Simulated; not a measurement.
# Cl on Pd(111): change of the work function, part 3 of 5

Wanted: Δφ(θ) for Cl/Pd(111), starting from the fcc site.

Plane-wave DFT, PBE, built-in PAW (the session's first sound run).

So far, work function, upper face (eV): step 2 (the clean slab) 5.27; step 3 (37 atoms, coverage 0.111 ML, cell 3x3) 5.35.

### Step 4. The covered slab, k-mesh 6×6×1, coverage 0.25 ML

System of this step: Cl/Pd(111). The cell holds 17 atoms: 16 Pd and 1 Cl. Cell: a = 5.501 Å, b = 5.501 Å, c = 26.814 Å, α = 90.0°, β = 90.0°, γ = 60.0°. Vacuum lies along c.

Another coverage, to see how the dipoles act on each other as their distance changes.

Input file input.yaml:

```yaml
crystal:
  lattice:
    - [5.5012907577, 0.0, 0.0]
    - [2.7506453788, 4.7642575497, 0.0]
    - [0.0, 0.0, 26.8137506125]
  atoms:
    - { symbol: Pd, position: [0.0, 0.0, 0.33564868] }
    - { symbol: Pd, position: [0.1666666667, 0.1666666667, 0.4194076655] }
    - { symbol: Pd, position: [0.3333333333, 0.3333333333, 0.5049604933] }
    - { symbol: Pd, position: [0.0, 0.0, 0.5908766921] }
    - { symbol: Pd, position: [0.0, 0.5, 0.33564868] }
    - { symbol: Pd, position: [0.1666666667, 0.6666666667, 0.4194076655] }
    - { symbol: Pd, position: [0.3333333333, 0.8333333333, 0.5049604933] }
    - { symbol: Pd, position: [0.0, 0.5, 0.5908766921] }
    - { symbol: Pd, position: [0.5, 0.0, 0.33564868] }
    - { symbol: Pd, position: [0.6666666667, 0.1666666667, 0.4194076655] }
    - { symbol: Pd, position: [0.8333333333, 0.3333333333, 0.5049604933] }
    - { symbol: Pd, position: [0.5, 0.0, 0.5908766921] }
    - { symbol: Pd, position: [0.5, 0.5, 0.33564868] }
    - { symbol: Pd, position: [0.6666666667, 0.6666666667, 0.4194076655] }
    - { symbol: Pd, position: [0.8333333333, 0.8333333333, 0.5049604933] }
    - { symbol: Pd, position: [0.5, 0.5, 0.5908766921] }
    - { symbol: Cl, position: [0.1666666667, 0.1666666667, 0.66435132] }
kpoints:
  mp_grid: { grid: [6, 6, 1] }
hamiltonian:
  xc: pbe
scf:
  occupations: { method: fermi_dirac, width: 0.1 }
  convergence: { dr2_threshold: 1.0e-08 }
efield:
  axis: 3
  dipole_correction: true
  ramp_position: 0.97
  ramp_width: 0.06
relax:
  f_tol: 0.02
  max_steps: 60
  constraints: [{ sites: [0, 1, 4, 5, 8, 9, 12, 13] }]
output:
  bader: true
  dos: { projected: true, e_range: [-8, 4] }
  write_potential: true
  write_density: true
  volumetric_format: npy
  elf: true
```

Started as:

```console
$ dft run input.yaml --threads 4 --pin off --max-ram 12288MiB --backend cpu --events-out ev --progress --plain --runs-dir out
```

Numbers of over 12 decimals in the logs are rounded to 6 here.

The program printed:

```text
[...]
Crystal: 17 atoms, lattice volume = 702.777 Å³
Basis set: ecut = 420 eV, 13691 PW (Γ), exchange–correlation on 80×80×360 points (8 copies of the dense FFT grid, shifted against one another)
Bands: 177, of which v1, the nominal top of the filled ones, is band 148 counted from 1 (147 counted from 0)
Symmetry: 6 space group operations
[...]
k-points: 7 of 36 (time reversal used)
[...]
SCF iter   1: F=—  HF=-112642.768760 eV  |F-HF|=—  |Δ(HF+E_count)|=         —  Δρ=8.52e-3  dr2=3.15e0  ethr=1.77e-3  p=-0.070 e·Å  D=-1.81e-2 V/Å  ΔV_dip=0.49 eV  dr2_dipole=4.52e-3  V_vac-E_F(+/−)=5.40/4.91 eV  ⟨swp⟩=7.3  Hψ=5381  notcnv=0  defer=53
[...]
SCF iter  13: F=-112642.682659 eV  HF=-112642.682659 eV  |F-HF|=1.38e-8  |Δ(HF+E_count)|=   2.57e-8  Δρ=3.99e-7  dr2=2.25e-9  ethr=3.39e-12  p=-0.066 e·Å  D=-1.71e-2 V/Å  ΔV_dip=0.46 eV  dr2_dipole=2.24e-11  V_vac-E_F(+/−)=5.69/5.23 eV  ⟨swp⟩=17.0  Hψ=8887  notcnv=0
SCF 1 converged in 13 iterations: F = -112642.682659 eV  dr2 = 2.25e-9
[...]
relax step   1: F+E_penalty+E_count = -112642.68265918 eV  Δ(F+E_penalty+E_count) = +0.000e0 eV  max|allowed force component| = 5.089e-1 eV/Å  Δτ_max = 0.0000 Å  (13 SCF iters, accepted)
[...]
SCF iter  12: F=-112642.740717 eV  HF=-112642.740717 eV  |F-HF|=2.76e-8  |Δ(HF+E_count)|=   1.18e-7  Δρ=6.17e-7  dr2=4.62e-9  ethr=3.39e-12  p=-0.049 e·Å  D=-1.26e-2 V/Å  ΔV_dip=0.34 eV  dr2_dipole=3.74e-17  V_vac-E_F(+/−)=5.57/5.23 eV  ⟨swp⟩=13.6  Hψ=9426  notcnv=0
SCF 2 converged in 12 iterations: F = -112642.740717 eV  dr2 = 4.62e-9
relax step   2: F+E_penalty+E_count = -112642.74071743 eV  Δ(F+E_penalty+E_count) = -5.806e-2 eV  max|allowed force component| = 3.265e-1 eV/Å  Δτ_max = 0.0645 Å  (12 SCF iters, accepted)
SCF iter   1: F=—  HF=-112642.758112 eV  |F-HF|=—  |Δ(HF+E_count)|=         —  Δρ=2.07e-3  dr2=1.82e-1  ethr=3.61e-4  p=-0.049 e·Å  D=-1.26e-2 V/Å  ΔV_dip=0.34 eV  dr2_dipole=7.03e-2  V_vac-E_F(+/−)=5.56/5.22 eV  ⟨swp⟩=2.7  Hψ=2184  notcnv=0  defer=94
[...]
SCF iter  12: F=-112642.751627 eV  HF=-112642.751627 eV  |F-HF|=2.08e-8  |Δ(HF+E_count)|=   1.36e-7  Δρ=6.09e-7  dr2=5.33e-9  ethr=3.39e-12  p=-0.030 e·Å  D=-7.64e-3 V/Å  ΔV_dip=0.20 eV  dr2_dipole=1.35e-10  V_vac-E_F(+/−)=5.43/5.23 eV  ⟨swp⟩=13.9  Hψ=8407  notcnv=0
SCF 3 converged in 12 iterations: F = -112642.751627 eV  dr2 = 5.33e-9
relax step   3: F+E_penalty+E_count = -112642.75162700 eV  Δ(F+E_penalty+E_count) = -1.091e-2 eV  max|allowed force component| = 9.214e-2 eV/Å  Δτ_max = 0.0502 Å  (12 SCF iters, accepted)
SCF iter   1: F=—  HF=-112642.752098 eV  |F-HF|=—  |Δ(HF+E_count)|=         —  Δρ=4.86e-4  dr2=9.41e-3  ethr=3.61e-5  p=-0.030 e·Å  D=-7.64e-3 V/Å  ΔV_dip=0.20 eV  dr2_dipole=3.50e-3  V_vac-E_F(+/−)=5.43/5.23 eV  ⟨swp⟩=2.0  Hψ=2160  notcnv=0  defer=67
[...]
SCF iter  10: F=-112642.752404 eV  HF=-112642.752404 eV  |F-HF|=1.07e-7  |Δ(HF+E_count)|=   2.27e-8  Δρ=8.94e-7  dr2=7.95e-9  ethr=3.39e-12  p=-0.034 e·Å  D=-8.70e-3 V/Å  ΔV_dip=0.23 eV  dr2_dipole=3.06e-10  V_vac-E_F(+/−)=5.46/5.23 eV  ⟨swp⟩=10.9  Hψ=8507  notcnv=0
SCF 4 converged in 10 iterations: F = -112642.752404 eV  dr2 = 7.95e-9
relax step   4: F+E_penalty+E_count = -112642.75240373 eV  Δ(F+E_penalty+E_count) = -7.767e-4 eV  max|allowed force component| = 3.229e-3 eV/Å  Δτ_max = 0.0132 Å  (10 SCF iters, accepted)
[...]
SCF converged after 10 iterations
Free energy (F): -112642.752404 eV
[...]
Internal energy: -112641.658636 eV  (E = F + TS)
E sigma→0 (E₀):  -112642.205520 eV
Entropy (-TS):   -1.093768 eV (-64.339 meV/atom)
Fermi energy:    3.418704 eV
Dipole field:    D = -0.008713 V/Å  (p = -0.033838 e·Å, saw-weighted, corrected)
Work function:   Φ+ = 5.4597 eV   Φ− = 5.2261 eV
[...]
--- Forces (eV/Å), atoms counted from 1 ---
  atom   1  Pd     0.00463188     0.00267422    -0.30882234
  atom   2  Pd     0.00000000    -0.00000000     0.24548930
  atom   3  Pd    -0.00090686    -0.00052358     0.00104535
  atom   4  Pd     0.00108695     0.00062755    -0.00111898
  atom   5  Pd     0.00000000    -0.00534844    -0.30882234
  atom   6  Pd    -0.09485791     0.05476624     0.34547604
  atom   7  Pd    -0.00000000     0.00104715     0.00104535
  atom   8  Pd     0.00000000    -0.00125510    -0.00111898
  atom   9  Pd    -0.00463188     0.00267422    -0.30882234
  atom  10  Pd     0.00000000    -0.10953248     0.34547604
  atom  11  Pd     0.00090686    -0.00052358     0.00104535
  atom  12  Pd    -0.00108695     0.00062755    -0.00111898
  atom  13  Pd    -0.00000000    -0.00000000    -0.35634197
  atom  14  Pd     0.09485791     0.05476624     0.34547604
  atom  15  Pd    -0.00000000    -0.00000000     0.00015332
  atom  16  Pd     0.00000000     0.00000000     0.00322915
  atom  17  Cl     0.00000000     0.00000000    -0.00226830
  max |Σ_I F_I| component: 1.70e-6 eV/Å
--- Band table (eV; the first three rows and the last of 7) ---
  k-point 0: bands = [... 144 lower, 3.5530, 3.6245, 3.6620, 3.6620, 3.7498, 3.7564, 3.7564, 4.1962, ... 25 higher]
  k-point 1: bands = [... 144 lower, 3.4257, 3.4354, 3.4678, 3.4997, 3.5624, 3.5926, 3.5942, 4.2591, ... 25 higher]
  k-point 2: bands = [... 144 lower, 3.2511, 3.3086, 3.3611, 3.3652, 3.4236, 3.5085, 3.5725, 3.6042, ... 25 higher]
  k-point 6: bands = [... 144 lower, 3.1473, 3.1609, 3.1761, 3.2115, 3.2124, 3.2420, 3.2503, 3.3668, ... 25 higher]
--- Relaxed structure (4 steps of the walk, 4 accepted, 0 SCFs on fresh bases) ---
  F+E_penalty+E_count = -112642.75240373 eV   max|allowed force component| = 3.229e-3 eV/Å
  atoms:
    - { symbol: Pd, position: [-1.7959490104491818e-17, -1.7959490104491815e-17, 0.335649] }
    - { symbol: Pd, position: [0.166667, 0.166667, 0.419408] }
    - { symbol: Pd, position: [0.332972, 0.332972, 0.504389] }
    - { symbol: Pd, position: [-0.00298245, -0.00298245, 0.591766] }
    - { symbol: Pd, position: [5.551115123125783e-17, 0.500000, 0.335649] }
    - { symbol: Pd, position: [0.166667, 0.666667, 0.419408] }
    - { symbol: Pd, position: [0.332972, 0.834057, 0.504389] }
    - { symbol: Pd, position: [-0.00298245, 0.505965, 0.591766] }
    - { symbol: Pd, position: [0.500000, -1.7959490104895715e-17, 0.335649] }
    - { symbol: Pd, position: [0.666667, 0.166667, 0.419408] }
    - { symbol: Pd, position: [0.834057, 0.332972, 0.504389] }
    - { symbol: Pd, position: [0.505965, -0.00298245, 0.591766] }
    - { symbol: Pd, position: [0.5, 0.500000, 0.335649] }
    - { symbol: Pd, position: [0.666667, 0.666667, 0.419408] }
    - { symbol: Pd, position: [0.833333, 0.833333, 0.507461] }
    - { symbol: Pd, position: [0.5, 0.500000, 0.589135] }
    - { symbol: Cl, position: [0.166667, 0.166667, 0.660568] }
--- Bader charges: 17 sites ---
  site symbol  charge [e]  shift [e]
     0     Pd     -0.0292     0.0000
     1     Pd      0.0297     0.0000
     2     Pd      0.0227     0.0000
     3     Pd      0.0956     0.0014
     4     Pd     -0.0292     0.0000
     5     Pd      0.0288     0.0000
     6     Pd      0.0227     0.0000
     7     Pd      0.0956     0.0014
     8     Pd     -0.0292     0.0000
     9     Pd      0.0288     0.0000
    10     Pd      0.0227     0.0000
    11     Pd      0.0956     0.0014
    12     Pd     -0.0265     0.0000
    13     Pd      0.0288     0.0000
    14     Pd     -0.0088     0.0000
    15     Pd      0.0089     0.0000
    16     Cl     -0.3571     0.0043
  estimated error of the sums over rays = 3.9e-4 e
```

Elapsed: 2.3 min, on 4 threads of Arm Neoverse V2, shared host; peak memory 2.8 GiB.

The steps of the relaxation:

```
step  energy less that of the first step (eV)  largest force component (eV/Å)
   1                                   0.0000                          0.5089
   2                                  -0.0581                          0.3265
   3                                  -0.0690                          0.0921
   4                                  -0.0697                          0.0032
```

Forces are held to the 6 operations that the run works with; a distortion that breaks them can't arise in this run.

The atoms that moved most (Å):

```
atom      dx      dy      dz  length
Cl17   0.000   0.000  -0.101   0.101
Pd15   0.000   0.000   0.067   0.067
Pd16   0.000   0.000  -0.047   0.047
 Pd4  -0.025  -0.014   0.024   0.037
 Pd8   0.000   0.028   0.024   0.037
Pd12   0.025  -0.014   0.024   0.037
 Pd7   0.000   0.003  -0.015   0.016
 Pd3  -0.003  -0.002  -0.015   0.016
```

Final coordinates:

```cif
data_structure
_symmetry_space_group_name_H-M 'P 1'
_symmetry_Int_Tables_number 1
_cell_length_a 5.5013
_cell_length_b 5.5013
_cell_length_c 26.8138
_cell_angle_alpha 90.000
_cell_angle_beta 90.000
_cell_angle_gamma 60.000
_cell_volume 702.78
loop_
_atom_site_label
_atom_site_type_symbol
_atom_site_fract_x
_atom_site_fract_y
_atom_site_fract_z
_atom_site_occupancy
Pd1 Pd 0.00000 0.00000 0.33565 1
Pd2 Pd 0.16667 0.16667 0.41941 1
Pd3 Pd 0.33297 0.33297 0.50439 1
Pd4 Pd 0.99702 0.99702 0.59177 1
Pd5 Pd 0.00000 0.50000 0.33565 1
Pd6 Pd 0.16667 0.66667 0.41941 1
Pd7 Pd 0.33297 0.83406 0.50439 1
Pd8 Pd 0.99702 0.50596 0.59177 1
Pd9 Pd 0.50000 0.00000 0.33565 1
Pd10 Pd 0.66667 0.16667 0.41941 1
Pd11 Pd 0.83406 0.33297 0.50439 1
Pd12 Pd 0.50596 0.99702 0.59177 1
Pd13 Pd 0.50000 0.50000 0.33565 1
Pd14 Pd 0.66667 0.66667 0.41941 1
Pd15 Pd 0.83333 0.83333 0.50746 1
Pd16 Pd 0.50000 0.50000 0.58913 1
Cl17 Cl 0.16667 0.16667 0.66057 1
```

This step gave:

```
energy at zero smearing        : -112642.2055 eV
work function, upper face      : 5.460 eV
work function, lower face      : 5.226 eV
dipole along the normal        : -0.03384 e·Å
step between the vacuum levels : 0.2336 eV
```

The density of states has structure finer than the step of the table below, so its rows give means over 0.25 eV, whole bins alone (the curve runs from -8 to 1.98 eV). Peaks (eV: height): -3.490: 73.1, -2.440: 79.4, -2.380: 62.6, -2.320: 55.8, -2.230: 53.7, -0.330: 62.3, -0.180: 58.0.

The density of states by energy, zero at the Fermi level; means over each step:

```
energy (eV)  density of states (states/eV a cell)
      -6.75                               0.00254
      -6.50                                 0.793
      -6.25                                  1.03
      -6.00                                  1.56
      -5.75                                  3.69
      -5.50                                  4.40
      -5.25                                  5.15
      -5.00                                  12.1
      -4.75                                  26.9
      -4.50                                  27.6
      -4.25                                  34.0
      -4.00                                  31.6
      -3.75                                  23.5
      -3.50                                  27.8
      -3.25                                  25.3
      -3.00                                  30.1
      -2.75                                  32.6
      -2.50                                  45.1
      -2.25                                  44.6
      -2.00                                  30.0
      -1.75                                  29.0
      -1.50                                  34.9
      -1.25                                  31.0
      -1.00                                  33.3
      -0.75                                  36.1
      -0.50                                  29.1
      -0.25                                  46.3
       0.00                                  37.4
       0.25                                  12.0
       0.50                                  2.01
       0.75                                  5.92
       1.00                                  4.78
       1.25                                  2.57
       1.50                                  5.72
       1.75                                  4.37
```

Projected DOS per atom over height of the atomic layer and energy from the Fermi level. Layers: Pd4 Pd4 Pd4 Pd4 Cl from below.

Ten even steps from '_' (0.00 states/eV) to '@' (2.83 states/eV), each cell a mean:
```
__________
__________
__________
..________
##%%%%**::
##**++##..
%%++++%%..
##++**##..
##====##..
@@@@%%%%..
**####**..
==++**++::
++==++++--
++%%##++--
::%%**--##
__....::%%
________**
________..
__________
__________
__________
__________
```
Columns: height of the atomic layer (Å) from 9 to 17.7 (not evenly spaced); rows upwards: energy from the Fermi level (eV) from -7.96 to 1.95.

Electrostatic potential energy in the ca plane at fractional y = 0.167, with atoms of Pd and Cl within 0.2 Å of it. With pseudopotentials it is smooth inside the atoms' cores, unlike the true potential.

Ten even steps from '0' (-44 eV) to '9' (9 eV), each cell a mean:
```
45789988899854589875578999999999999999999999
55789988899854589875578999999999999999999999
77898754689876789987789999999999999999999999
88998300268988899998899999999999999999999999
99997100048999999999999999999999999999999999
99997200058999999999999999999999999999999999
88898521479988899988889999999999999999999999
55789877899865689875579999999999999999999999
44789988999854579875478999999999999999999999
66789877899865689976678888899999999999999999
88898522479987899988888633589999999999999999
99997200058999999999987200179999999999999999
99997100048999999999997200169999999999999999
88998300268988899998888411389999999999999999
77898754689877789987788866799999999999999999
```
Columns run along c (16.0 Å, from fractional 0.33 to 0.92 of the cell; values clipped at the 3rd and 97th percentile), rows up along a (5.5 Å). Atoms in or near the plane, at fractional coordinates: Pd at (0.42, 0.17), Pd at (0.42, 0.67), Cl at (0.66, 0.17).

ELF in the ca plane at fractional y = 0.167, with atoms of Pd and Cl within 0.2 Å of it. It is the smooth field of the valence electrons, not physical close to the nuclei.

Ten even steps from '0' (0.00) to '9' (0.87), each cell a mean:
```
44322222222244422234431367763100000000000000
44322222222244322234431123321000000000000000
33222344322233322223322100000000000000000000
22222555532222211122221100000000000000000000
22223543542222211122221100000000000000000000
22222554542222211122221100000000000000000000
22222455432222221222222100000000000000000000
43322223222234322233432111110000000000000000
44322222222244422234431245542100000000000000
43222233222234321223322589975200000000000000
22222455432222221122215899997310000000000000
22222554542222211111127867998410000000000000
22223543542222211111137855998520000000000000
22222555532222211122126988997410000000000000
33222344322223221223323799986310000000000000
```
Columns run along c (16.0 Å, from fractional 0.33 to 0.92 of the cell), rows up along a (5.5 Å). Atoms in or near the plane, at fractional coordinates: Pd at (0.42, 0.17), Pd at (0.42, 0.67), Cl at (0.66, 0.17).

Valence density in the ca plane at fractional y = 0.167, with atoms of Pd and Cl within 0.2 Å of it. It is the smooth field of the valence electrons, not physical close to the nuclei.

Ten steps, logarithmic in the rise over the least value, from '0' (0 e/Å³) to '9' (13 e/Å³), each cell a mean:
```
55422222222355532245542222110000000000000000
55422223222355532245542110000000000000000000
44322456432234322234431100000000000000000000
22223689742222221122221000000000000000000000
22224799962222211112211000000000000000000000
22223799852222211122211000000000000000000000
33223577632233321223321000000000000000000000
55322234322345432235532100000000000000000000
55422222222356532245542111100000000000000000
44322344322345432234432333210000000000000000
33223577632233321123323455431000000000000000
22224799852222211112223555541000000000000000
22224799962222211112224543542000000000000000
22223689742222221122223555531000000000000000
44322355432234322234432344320000000000000000
```
Columns run along c (16.0 Å, from fractional 0.33 to 0.92 of the cell), rows up along a (5.5 Å). Atoms in or near the plane, at fractional coordinates: Pd at (0.42, 0.17), Pd at (0.42, 0.67), Cl at (0.66, 0.17).

The relaxation took 4 steps and lowered the energy by 0.070 eV; the largest force on the free atoms ends at 0.0032 eV/Å.

By hand: a sheet of dipoles makes a step −p/(ε₀A) in the electron's potential. With e/ε₀ = 180.95 V·Å, p = -0.03384 e·Å and A = 26.21 Å², that is −180.95 × (-0.03384) / 26.21 = +0.234 eV, and the two vacuum levels of the run differ by +0.234 eV.

The covered face has 5.46 eV, +0.19 eV against the clean one; the bare back face has moved by -0.02 eV, a measure of how thin the slab is.

(Continued in part 4 of 5.)

[Logs are printed without paths, hosts, clocks, repeated set-up lines and the standing remarks that a program may print on its own settings, such as how far it seeks lower states.]

[Hosts, paths, dates, database ids (printed as entryN), source tags and the programs' standing remarks are cut or masked in the printed files.]

[Maps of the electrostatic potential energy from the program leave out the sawtooth potential of an applied field or a dipole correction, so their vacuum need not be flat; planar profiles and work functions include it.]
